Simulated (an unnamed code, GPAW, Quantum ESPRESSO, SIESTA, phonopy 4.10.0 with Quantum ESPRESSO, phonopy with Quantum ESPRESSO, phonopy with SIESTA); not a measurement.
## BaCa (Pm-3m): frozen phonons in the unit cell

Aim: the zone-centre modes of BaCa (Pm-3m) from the forces on displaced atoms, in more than one program.

Method: DFT LDA, scalar-relativistic, plane waves, JTH PAW pseudopotentials (first level), in Quantum ESPRESSO 7.5.

The structure was built from a prototype and need not be the compound's stable phase.

## Step 1: The structure

Symmetry: Pm-3m, No. 221, cubic system. The conventional cell has a = 4.638 Å, b = 4.638 Å, c = 4.638 Å, α = 90.00°, β = 90.00°, γ = 90.00°. Nearest to Ba lie 8 Ca at 4.02 Å. Nearest to Ca lie 8 Ba at 4.02 Å. Farther neighbours are not listed.

## Step 2: A probe with smearing

A cheap run with smearing and empty bands tells whether the crystal has a gap, which sets the smearing width and the k meshes later on.

This step: DFT PBEsol, scalar-relativistic, plane waves, PAW; PAW set soft_1 (unnamed code).

File input.yaml:

```yaml
crystal:
  lattice:
    - [4.63771762, 0.0, 0.0]
    - [0.0, 4.63771762, 0.0]
    - [0.0, 0.0, 4.63771762]
  atoms:
    - { symbol: Ba, position: [0.0, 0.0, 0.0] }
    - { symbol: Ca, position: [0.5, 0.5, 0.5] }
kpoints:
  mp_grid: { grid: [4, 4, 4] }
hamiltonian:
  xc: pbesol
  pseudopotentials: { kind: paw, paw: { folder: soft_1 }, xc_functional: pbe }
scf:
  occupations: { method: gaussian, width: 0.1 }
output:
  forces: true
  stress: true
  eigenvalues: true
```

The run is started by

```bash
> dft run input.yaml --threads 2 --pin off --max-ram 5120MiB --backend cpu --events-out ev --progress --plain --runs-dir out
```

Numbers of over 12 decimals in the logs are rounded to 6 here.

What it wrote:

```text
Engine: dft, aarch64-unknown-linux-gnu
Pseudopotentials: kind: paw
Pseudopotential: Ba, paw, valence charge 10, recommended cutoff 420 eV (normal), soft_1/Ba.paw
Pseudopotential: Ca, paw, valence charge 10, recommended cutoff 420 eV (normal), soft_1/Ca.paw
Functional definition: PBEsol
  exchange = pbesol_x
  correlation = pbesol_c
Crystal: 2 atoms, lattice volume = 99.750 Å³
Basis set: ecut = 420 eV, 1935 PW (Γ), exchange–correlation on 64×64×64 points (8 copies of the dense FFT grid, shifted against one another)
Bands: 14, of which v1, the nominal top of the filled ones, is band 10 counted from 1 (9 counted from 0)
Symmetry: 48 space group operations
Space group: Pm-3m (ITA 221), of the structure as read, at distance tolerance 4.6e-5 Å
k-points: 10 of 64
Non-local potential: Ba, projectors of the file, l = 0: 3, l = 1: 2, l = 2: 2, l = 3: 2
Non-local potential: Ca, projectors of the file, l = 0: 3, l = 1: 2, l = 2: 2
[...]
E_ewald      = -1129.945283
  E_core_change = 0.270232  (= ΣΔE_core)
  E_smearing   = -0.027103  (= −TS)
  E_closure    = -0.000000  (closes the sum)
  Σ components = -7656.410806   (vs F -7656.410806, Δ=0.00e0)
--- Forces (eV/Å), atoms counted from 1 ---
  atom   1  Ba    -0.00000000     0.00000000     0.00000000
  atom   2  Ca     0.00000000     0.00000000     0.00000000
  max |Σ_I F_I| component: 1.73e-29 eV/Å
--- Stress (GPa, compression-positive) ---
       -0.268454       0.000000       0.000000
        0.000000      -0.268454       0.000000
        0.000000       0.000000      -0.268454
  P = ⅓ Tr σ = -0.2685 GPa (-2.685 kbar)
--- Band table (eV; the first three rows and the last of 10) ---
  k-point 0: bands = [... 6 lower, -7.7981, -7.7981, 2.3952, 5.4548, 5.4548, 7.8929, 7.8929, 7.8929]
  k-point 1: bands = [... 6 lower, -7.7909, -7.7909, 2.9885, 5.5169, 5.8081, 7.7300, 7.7300, 8.1199]
  k-point 2: bands = [... 6 lower, -7.7837, -7.7837, 4.3075, 4.5273, 6.7189, 6.9305, 7.6330, 7.6330]
  k-point 9: bands = [... 6 lower, -7.9477, -7.9477, 5.5188, 5.5188, 5.5188, 7.0092, 7.0092, 7.0092]
[key lines of the parts left out:]
SCF converged after 6 iterations
Free energy (F): -7656.410806 eV
Fermi energy:    5.865847 eV
```

It took 0.68 s on 2 threads of Arm Neoverse V1, shared host; peak memory 0.3 GiB; 1.2 s of CPU time.

Worked out from the results:

```
pressure          : -0.2685 GPa
volume per atom   : 49.88 Å³
gap on the k-mesh : 0 eV
```

No gap opens on this mesh, so smearing is kept; the start stands at -0.27 GPa.

## Step 3: The level's own cell, Quantum ESPRESSO LDA

A level has its own equilibrium cell, which is sought here; levels that aren't relaxed below take the first one's cell. Plane waves with JTH PAW potentials: the basis doesn't move with the atoms and converges with the cutoff.

This step: DFT LDA, scalar-relativistic, plane waves, JTH PAW pseudopotentials (Quantum ESPRESSO 7.5).

File relax.py:

```python
import os
import numpy as np
from ase.io import read, write
from ase.calculators.espresso import Espresso, EspressoProfile
from ase.constraints import FixSymmetry
from ase.optimize import BFGS
from ase.filters import FrechetCellFilter

def calculator(label):
    return Espresso(profile=EspressoProfile(command='mpirun -n 2 pw.x -nk 2', pseudo_dir=os.path.abspath('pseudo')), directory=label,
                    pseudopotentials={'Ba': 'Ba.upf', 'Ca': 'Ca.upf'}, kpts=(10, 10, 10),
                    input_data=dict(ecutwfc=54.0, ecutrho=270.0, occupations='smearing', smearing='fd', degauss=0.00735, conv_thr=1e-10,
                                    mixing_beta=0.7, electron_maxstep=200, tprnfor=True, tstress=True))

atoms = read('POSCAR')
atoms.set_constraint(FixSymmetry(atoms, symprec=1e-3))
atoms.calc = calculator('relax')
opt = BFGS(FrechetCellFilter(atoms), trajectory='relax.traj')
if not opt.run(fmax=0.002, steps=80):
    raise RuntimeError('relaxation not converged')
print('cell', atoms.cell.cellpar().round(4), 'volume per atom', round(atoms.get_volume() / len(atoms), 4))
```

File POSCAR:

```
Ba Ca
 1.0000000000000000
     4.6377176200000001    0.0000000000000000    0.0000000000000000
     0.0000000000000000    4.6377176200000001    0.0000000000000000
     0.0000000000000000    0.0000000000000000    4.6377176200000001
 Ba  Ca 
   1   1
Direct
  0.0000000000000000  0.0000000000000000  0.0000000000000000
  0.5000000000000000  0.5000000000000000  0.5000000000000000
```

The run is started by

```bash
> python relax.py
```

What it wrote:

```text
[clock times left out]
Step          Energy          fmax
BFGS:    0    -7534.437138        0.282498
BFGS:    1    -7534.440353        0.260174
BFGS:    2    -7534.457512        0.009332
BFGS:    3    -7534.457559        0.000510
cell [ 4.5245  4.5245  4.5245 90.     90.     90.    ] volume per atom 46.31
```

Relaxation path:

```
step  energy less that of the first step (eV)  volume (Å³)
   1                                   0.0000        99.75
   2                                  -0.0032        99.15
   3                                  -0.0204        92.39
   4                                  -0.0204        92.62
```

```
conventional cell, symmetrised  before  after  change
                         a (Å)   4.638  4.524  -2.4 %
                         b (Å)   4.638  4.524  -2.4 %
                         c (Å)   4.638  4.524  -2.4 %
              volume (Å³/atom)   49.88  46.31  -7.1 %
```

Final coordinates:

```xyz
2
Lattice="4.5245 0.0000 0.0000 0.0000 4.5245 0.0000 0.0000 0.0000 4.5245" Properties=species:S:1:pos:R:3 pbc="T T T"
Ba    0.0000    0.0000    0.0000
Ca    2.2622    2.2622    2.2622
```

Numbers from this step:

```
volume per atom : 46.31 Å³
```

The cutoff is raised for this step, since the stress converges more slowly than the forces and a low one would shrink the cell.

## Step 4: Displaced cells, Quantum ESPRESSO LDA (own cell)

At the zone centre all cells move alike, so single atoms of the unit cell are moved, by 0.02 Å along the few directions that symmetry leaves unlike.

File forces.py:

```python
import os
import numpy as np
from ase.io import read, write
from ase.calculators.espresso import Espresso, EspressoProfile
from glob import glob

def calculator(label):
    return Espresso(profile=EspressoProfile(command='mpirun -n 2 pw.x -nk 2', pseudo_dir=os.path.abspath('pseudo')), directory=label,
                    pseudopotentials={'Ba': 'Ba.upf', 'Ca': 'Ca.upf'}, kpts=(10, 10, 10),
                    input_data=dict(ecutwfc=40.0, ecutrho=200.0, occupations='smearing', smearing='fd', degauss=0.00735, conv_thr=1e-10,
                                    mixing_beta=0.7, electron_maxstep=200, tprnfor=True, tstress=False))

forces = []
for name in sorted(glob('POSCAR-*')):
    atoms = read(name, format='vasp')
    atoms.calc = calculator(name.replace('POSCAR', 'disp'))
    forces.append(atoms.get_forces())
    print(name, 'energy', round(atoms.get_potential_energy(), 6), 'eV  largest force', round(float(abs(forces[-1]).max()), 5), 'eV/A', flush=True)
np.save('forces.npy', np.array(forces))
```

File POSCAR:

```
Ba Ca
 1.0000000000000000
     4.5244769999999983    0.0000000000000000    0.0000000000000000
     0.0000000000000000    4.5244769999999983    0.0000000000000000
     0.0000000000000000    0.0000000000000000    4.5244769999999983
 Ba  Ca 
   1   1
Direct
  0.0000000000000000  0.0000000000000000  0.0000000000000000
  0.5000000000000000  0.5000000000000000  0.5000000000000000
```

File displace.py:

```python
import phonopy
from phonopy.interface.calculator import read_crystal_structure, write_supercells_with_displacements

cell, info = read_crystal_structure('POSCAR', interface_mode='vasp')
ph = phonopy.Phonopy(cell, supercell_matrix=[1, 1, 1], primitive_matrix='P')
ph.generate_displacements(distance=0.02)
write_supercells_with_displacements('vasp', ph.supercell, ph.supercells_with_displacements)
ph.save('phonopy_disp.yaml')
print(len(ph.supercells_with_displacements), 'displaced supercells of', len(ph.supercell), 'atoms')
```

The run is started by

```bash
> python displace.py
> python forces.py
```

What it wrote:

```text
POSCAR-001 energy -7534.453002 eV  largest force 0.03957 eV/A
POSCAR-002 energy -7534.453002 eV  largest force 0.03951 eV/A
```

Hardware: 2 MPI ranks.

The largest force component is 0.040 eV/Å. The forces are taken at 40 Ry, well under the cutoff of the relaxation, so they carry a larger basis error.

## Step 5: From forces to phonons, Quantum ESPRESSO LDA (own cell)

Forces over shifts give the constants, symmetry fills in the rest, and the drift of the forces is removed so that the acoustic modes vanish at Γ.

File phonons.py:

```python
import numpy as np
import phonopy

ph = phonopy.load('phonopy_disp.yaml', produce_fc=False, is_nac=False)
f = np.load('forces.npy')
ph.forces = f - f.mean(axis=1, keepdims=True)
ph.produce_force_constants()
ph.symmetrize_force_constants()
ph.run_qpoints([[0, 0, 0]])
print('THz', np.round(ph.qpoints.frequencies[0], 3))
ph.set_irreps([0, 0, 0], degeneracy_tolerance=0.05)
ph.show_irreps()
```

The run is started by

```bash
> python phonons.py
```

What it wrote:

```text
THz [-0.    -0.     0.     3.946  3.946  3.946]

-------------------------------
  Irreducible representations
-------------------------------
q-point: [0. 0. 0.]
Point group: m-3m
Point group at q-point: m-3m

Original rotation matrices:

     1         2         3         4         5         6
 --------  --------  --------  --------  --------  --------
  1  0  0  -1  0  0   0 -1  0   0  1  0  -1  0  0   1  0  0
  0  1  0   0 -1  0   1  0  0  -1  0  0   0 -1  0   0  1  0
  0  0  1   0  0 -1   0  0  1   0  0 -1   0  0  1   0  0 -1

     7         8         9        10        11        12
 --------  --------  --------  --------  --------  --------
  0  1  0   0 -1  0   1  0  0  -1  0  0   0 -1  0   0  1  0
 -1  0  0   1  0  0   0 -1  0   0  1  0  -1  0  0   1  0  0
  0  0  1   0  0 -1   0  0 -1   0  0  1   0  0 -1   0  0  1

    13        14        15        16        17        18
 --------  --------  --------  --------  --------  --------
 -1  0  0   1  0  0   0  1  0   0 -1  0   0  0  1   0  0 -1
  0  1  0   0 -1  0   1  0  0  -1  0  0   1  0  0  -1  0  0
  0  0 -1   0  0  1   0  0 -1   0  0  1   0  1  0   0 -1  0

    19        20        21        22        23        24
 --------  --------  --------  --------  --------  --------
  0  0  1   0  0 -1   0  0  1   0  0 -1   0  0  1   0  0 -1
  0 -1  0   0  1  0  -1  0  0   1  0  0   0  1  0   0 -1  0
  1  0  0  -1  0  0   0 -1  0   0  1  0  -1  0  0   1  0  0

    25        26        27        28        29        30
 --------  --------  --------  --------  --------  --------
  0  0 -1   0  0  1   0  0 -1   0  0  1   0  0 -1   0  0  1
  1  0  0  -1  0  0   0 -1  0   0  1  0  -1  0  0   1  0  0
  0 -1  0   0  1  0  -1  0  0   1  0  0   0  1  0   0 -1  0

    31        32        33        34        35        36
 --------  --------  --------  --------  --------  --------
  0  0 -1   0  0  1   0  1  0   0 -1  0   1  0  0  -1  0  0
[...]
37        38        39        40        41        42
 --------  --------  --------  --------  --------  --------
[...]
43        44        45        46        47        48
 --------  --------  --------  --------  --------  --------
[...]
Transformation matrix:

 1.000  0.000  0.000
 0.000  1.000  0.000
 0.000  0.000  1.000

Rotation matrices after transformation matrix:

     E         i        C4        S4       C4^2       sgh
 --------  --------  --------  --------  --------  --------
[...]
C4        S4       C4^2       sgh       C2        sgd
 --------  --------  --------  --------  --------  --------
[...]
C4^2       sgh       C2        sgd       C3        S6
 --------  --------  --------  --------  --------  --------
[...]
C2        sgd       C3        S6        C4        S4
 --------  --------  --------  --------  --------  --------
[...]
C3        S6        C2        sgd       C3        S6
 --------  --------  --------  --------  --------  --------
[...]
C4        S4        C3        S6        C4        S4
 --------  --------  --------  --------  --------  --------
[...]
0  1  0   0 -1  0   0  0  1   0  0 -1   0  0  1   0  0 -1
  1  0  0  -1  0  0   1  0  0  -1  0  0   0 -1  0   0  1  0

    C3        S6        C2        sgd       C3        S6
 --------  --------  --------  --------  --------  --------
  0 -1  0   0  1  0  -1  0  0   1  0  0   0 -1  0   0  1  0
  0  0  1   0  0 -1   0  0  1   0  0 -1   0  0 -1   0  0  1
 -1  0  0   1  0  0   0  1  0   0 -1  0   1  0  0  -1  0  0

    C2        sgd       C3        S6        C4        S4
 --------  --------  --------  --------  --------  --------
 -1  0  0   1  0  0   0  1  0   0 -1  0   1  0  0  -1  0  0
  0  0 -1   0  0  1   0  0 -1   0  0  1   0  0 -1   0  0  1
  0 -1  0   0  1  0  -1  0  0   1  0  0   0  1  0   0 -1  0

Character table:

  1 (  -0.000): T1u
    ( 3,   0.0) ( 3, 180.0) ( 1,   0.0) ( 1, 180.0) ( 1, 180.0) ( 1,   0.0)
    ( 1,   0.0) ( 1, 180.0) ( 1, 180.0) ( 1,   0.0) ( 1, 180.0) ( 1,   0.0)
    ( 1, 180.0) ( 1,   0.0) ( 1, 180.0) ( 1,   0.0) ( 0,   0.0) ( 0,   0.0)
    ( 1, 180.0) ( 1,   0.0) ( 0,   0.0) ( 0,   0.0) ( 1,   0.0) ( 1, 180.0)
    ( 0,   0.0) ( 0,   0.0) ( 1, 180.0) ( 1,   0.0) ( 0,   0.0) ( 0,   0.0)
    ( 1,   0.0) ( 1, 180.0) ( 0,   0.0) ( 0,   0.0) ( 1,   0.0) ( 1, 180.0)
    ( 0,   0.0) ( 0,   0.0) ( 1, 180.0) ( 1,   0.0) ( 0,   0.0) ( 0,   0.0)
    ( 1, 180.0) ( 1,   0.0) ( 0,   0.0) ( 0,   0.0) ( 1,   0.0) ( 1, 180.0)

  4 (   3.946): T1u
    ( 3,   0.0) ( 3, 180.0) ( 1,   0.0) ( 1, 180.0) ( 1, 180.0) ( 1,   0.0)
    ( 1,   0.0) ( 1, 180.0) ( 1, 180.0) ( 1,   0.0) ( 1, 180.0) ( 1,   0.0)
    ( 1, 180.0) ( 1,   0.0) ( 1, 180.0) ( 1,   0.0) ( 0,   0.0) ( 0,   0.0)
    ( 1, 180.0) ( 1,   0.0) ( 0,   0.0) ( 0,   0.0) ( 1,   0.0) ( 1, 180.0)
    ( 0,   0.0) ( 0,   0.0) ( 1, 180.0) ( 1,   0.0) ( 0,   0.0) ( 0,   0.0)
    ( 1,   0.0) ( 1, 180.0) ( 0,   0.0) ( 0,   0.0) ( 1,   0.0) ( 1, 180.0)
    ( 0,   0.0) ( 0,   0.0) ( 1, 180.0) ( 1,   0.0) ( 0,   0.0) ( 0,   0.0)
    ( 1, 180.0) ( 1,   0.0) ( 0,   0.0) ( 0,   0.0) ( 1,   0.0) ( 1, 180.0)
```

Numbers from this step:

```yaml
highest_optical_zone_centre_mode_no_lo_to_term: 131.6 cm⁻¹
lowest_optical_zone_centre_mode: 131.6 cm⁻¹
```

No LO-TO term; unit eigenvectors of the mass-weighted matrix. Modes at Γ, with each element's share of the kinetic energy:

```
mode  frequency (cm⁻¹)  symmetry  Ba %  Ca %
   1               0.0       T1u    77    23
   2               0.0       T1u    77    23
   3               0.0       T1u    77    23
   4             131.6       T1u    23    77
   5             131.6       T1u    23    77
   6             131.6       T1u    23    77
```

Displacements in mode 5 (131.6 cm⁻¹), the largest set to 1:
```
Ba1  0.00 -0.29  0.00
Ca2  0.00  1.00  0.00
```

The lowest optical mode at Γ lies at 132 cm⁻¹.

## Step 6: Relaxing the cell, GPAW LDA

A level has its own equilibrium cell, which is sought here; levels that aren't relaxed below take the first one's cell. Plane waves don't move with the atoms and converge with the cutoff; the PAW setups add fixed atomic parts.

This step: DFT LDA, scalar-relativistic, plane waves, GPAW PAW setups (GPAW 26.7.0).

File relax.py:

```python
import os
import numpy as np
from ase.io import read, write
from gpaw import GPAW, PW, FermiDirac
from ase.constraints import FixSymmetry
from ase.optimize import BFGS
from ase.filters import FrechetCellFilter

def calculator(label):
    return GPAW(mode=PW(650), xc='LDA', kpts={'size': (10, 10, 10), 'gamma': True}, occupations=FermiDirac(0.1),
                convergence={'forces': 1e-4, 'density': 1e-7}, maxiter=200, txt=label + '.txt')

atoms = read('POSCAR')
atoms.set_constraint(FixSymmetry(atoms, symprec=1e-3))
atoms.calc = calculator('relax')
opt = BFGS(FrechetCellFilter(atoms), trajectory='relax.traj')
if not opt.run(fmax=0.002, steps=80):
    raise RuntimeError('relaxation not converged')
print('cell', atoms.cell.cellpar().round(4), 'volume per atom', round(atoms.get_volume() / len(atoms), 4))
```

POSCAR is that of step 4.

The run is started by

```bash
> mpirun -n 2 gpaw python relax.py
```

What it wrote:

```text
[clock times left out]
Step          Energy          fmax
BFGS:    0       -4.429269        0.144964
BFGS:    1       -4.430155        0.130699
BFGS:    2       -4.445664        0.006404
BFGS:    3       -4.445661        0.000531
cell [ 4.5703  4.5703  4.5703 90.     90.     90.    ] volume per atom 47.7318
cell [ 4.5703  4.5703  4.5703 90.     90.     90.    ] volume per atom 47.7318
```

Step by step:

```
step  energy less that of the first step (eV)  volume (Å³)
   1                                   0.0000        92.62
   2                                  -0.0009        92.91
   3                                  -0.0164        95.59
   4                                  -0.0164        95.46
```

```
conventional cell, symmetrised  before  after  change
                         a (Å)   4.524  4.570  +1.0 %
                         b (Å)   4.524  4.570  +1.0 %
                         c (Å)   4.524  4.570  +1.0 %
              volume (Å³/atom)   46.31  47.73  +3.1 %
```

The relaxed structure:

```xyz
2
Lattice="4.5703 0.0000 0.0000 0.0000 4.5703 0.0000 0.0000 0.0000 4.5703" Properties=species:S:1:pos:R:3 pbc="T T T"
Ba    0.0000    0.0000    0.0000
Ca    2.2852    2.2852    2.2852
```

Worked out from the results:

- volume per atom: 47.73 Å³

Its volume is 3.1 % above that of the first level. The cutoff is raised for this step, since the stress converges more slowly than the forces and a low one would shrink the cell.

## Step 7: Displaced cells, GPAW LDA (own cell)

File forces.py:

```python
import os
import numpy as np
from ase.io import read, write
from gpaw import GPAW, PW, FermiDirac
from glob import glob
from ase.parallel import parprint, world

def calculator(label):
    return GPAW(mode=PW(500), xc='LDA', kpts={'size': (10, 10, 10), 'gamma': True}, occupations=FermiDirac(0.1),
                convergence={'forces': 1e-4, 'density': 1e-7}, maxiter=200, txt=label + '.txt')

forces = []
for name in sorted(glob('POSCAR-*')):
    atoms = read(name, format='vasp')
    atoms.calc = calculator(name.replace('POSCAR', 'disp'))
    forces.append(atoms.get_forces())
    parprint(name, 'energy', round(atoms.get_potential_energy(), 6), 'eV  largest force', round(float(abs(forces[-1]).max()), 5), 'eV/A', flush=True)
if world.rank == 0:
    np.save('forces.npy', np.array(forces))
```

File POSCAR:

```
Ba Ca
 1.0000000000000000
     4.5703133000000005    0.0000000000000000    0.0000000000000000
     0.0000000000000000    4.5703133000000005    0.0000000000000000
     0.0000000000000000    0.0000000000000000    4.5703133000000005
 Ba  Ca 
   1   1
Direct
  0.0000000000000000  0.0000000000000000  0.0000000000000000
  0.5000000000000000  0.5000000000000000  0.5000000000000000
```

displace.py is that of step 4.

The run is started by

```bash
> python displace.py
> mpirun -n 2 gpaw python forces.py
```

What it wrote:

```text
rank=1 L00: rank=1 L33: gpaw.KohnShamConvergenceError
GPAW CLEANUP (node 0): <class 'gpaw.KohnShamConvergenceError'> occurred.  Calling MPI_Abort!
GPAW CLEANUP (node 1): <class 'gpaw.KohnShamConvergenceError'> occurred.  Calling MPI_Abort!
  Proc: [[52938,1],0]
  Errorcode: 42

NOTE: invoking MPI_ABORT causes Open MPI to kill all MPI processes.
You may or may not see output from other processes, depending on
exactly when Open MPI kills them.

"abort". This may have caused other processes in the application to be
terminated by signals sent by prterun (as reported here).
```

The run stopped without converging: “Errorcode: 42”.

The self-consistent cycle didn't settle within its iterations, so this level gives no phonons.

(Continued in part 2 of 2.)

[Host names and launcher messages were left out of these logs when they were recorded.]

[Logs are printed without paths, hosts, clocks, repeated set-up lines and the standing remarks that a program may print on its own settings, such as how far it seeks lower states.]

[Hosts, paths, dates, database ids (printed as entryN), source tags and the programs' standing remarks are cut or masked in the printed files.]
